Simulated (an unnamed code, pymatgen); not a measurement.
# Sc3CrN: calculated diffraction lines

Space group Pm-3m (no. 221), a = 4.4510 Å.

| site | atom | x | y | z |
| --- | --- | --- | --- | --- |
| 1a | Cr | 0 | 0 | 0 |
| 3c | Sc | 1/2 | 0 | 1/2 |
| 1b | N | 1/2 | 1/2 | 1/2 |

A made-up structure: cell and coordinates come from a PBE relaxation of a made-up starting structure.

Q: Which lines appear with X-rays of λ = 1.2434 Å between 0° and 80°, and how strong are they (all lines; isotropic B of 0.93 Å² (Cr), 1.02 Å² (Sc) and 1.2 Å² (N))?

| 2θ (°) | d (Å) | I | hkl |
| --- | --- | --- | --- |
| 16.058 | 4.4510 | 0.4 | 100 |
| 22.785 | 3.1474 | 4.9 | 110 |
| 28.000 | 2.5698 | 100.0 | 111 |
| 32.443 | 2.2255 | 62.7 | 200 |
| 36.399 | 1.9906 | 0.0 | 210 |
| 40.014 | 1.8171 | 1.4 | 211 |
| 46.540 | 1.5737 | 34.7 | 220 |
| 49.546 | 1.4837 | 0.0 | 221, 300 |
| 52.424 | 1.4075 | 0.4 | 310 |
| 55.194 | 1.3420 | 28.4 | 311 |
| 57.874 | 1.2849 | 9.7 | 222 |
| 63.016 | 1.1896 | 0.4 | 321 |
| 67.932 | 1.1128 | 3.7 | 400 |
| 72.682 | 1.0491 | 0.2 | 411, 330 |
| 75.010 | 1.0211 | 7.9 | 331 |
| 77.313 | 0.9953 | 8.6 | 420 |

The strongest lines are 111 at 28.00°, 200 at 32.44° and 220 at 46.54°. Calculated with pymatgen: kinematic powder X-ray diffraction, neutral independent atoms without anomalous dispersion, Lorentz-polarisation factor of an unpolarised beam without monochromator.

Intensity goes as |F|² × multiplicity × Lorentz-polarisation factor, with F = Σ f exp(−B s²) × Σ exp 2πi(hx + ky + lz) over the elements, s = sin θ/λ (f in electrons):

| hkl | s (Å⁻¹) | Cr: f·T × phase sum | Sc: f·T × phase sum | N: f·T × phase sum | abs F | m | LP | I |
| --- | --- | --- | --- | --- | --- | --- | --- | --- |
| 111 | 0.195 | 17.82 × (1.00) | 14.71 × (3.00) | 4.44 × (-1.00) | 57.5 | 8 | 31.3 | 100.0 |
| 210 | 0.251 | 15.54 × (1.00) | 12.80 × (-1.00) | 3.53 × (-1.00) | 0.8 | 24 | 17.8 | 0.0 |
| 200 | 0.225 | 16.60 × (1.00) | 13.68 × (3.00) | 3.94 × (1.00) | 61.6 | 6 | 22.9 | 62.7 |

For 111, |F| is 87 % of what all atoms in phase would give; for 210 it is 1 %.

Give the powder pattern for neutrons of λ = 1.594 Å, 2θ from 10° to 90° (lines of intensity 1 or more; no thermal factor).

```tsv
2θ (°)	d (Å)	I	hkl
20.630	4.4510	45.8	100
36.135	2.5698	62.9	111
41.969	2.2255	92.3	200
47.205	1.9906	39.3	210
60.856	1.5737	100.0	220
64.984	1.4837	29.6	221, 300
72.865	1.3420	60.8	311
76.673	1.2849	48.9	222
80.423	1.2345	18.1	320
```

The strongest lines are 220 at 60.86°, 200 at 41.97° and 111 at 36.13°. Calculated with pymatgen: kinematic powder neutron diffraction, constant wavelength, bound coherent scattering lengths of natural elements, Lorentz factor 1/(sin² θ cos θ), nuclear scattering alone.

Scattering powers: Cr Z = 24, b = 3.635 fm, Sc Z = 21, b = 12.29 fm and N Z = 7, b = 9.36 fm.

Wall times of the underlying runs (Sc3CrN), all on 4 threads of Arm Neoverse V2, shared host:

| program | run | level | atoms | k-mesh | cutoff | wall time |
| --- | --- | --- | --- | --- | --- | --- |
| pymatgen | X-ray powder pattern | – | – | – | – | 1.6 s |
| pymatgen | neutron powder pattern | – | – | – | – | 1.4 s |
| unnamed code | cell relaxation | PBE, spin-polarised | 5 | 6×6×6 | 420 eV | 17 s |

[Logs are printed without paths, hosts, clocks, repeated set-up lines and the standing remarks that a program may print on its own settings, such as how far it seeks lower states.]

[A formula made up here can match a known compound.]
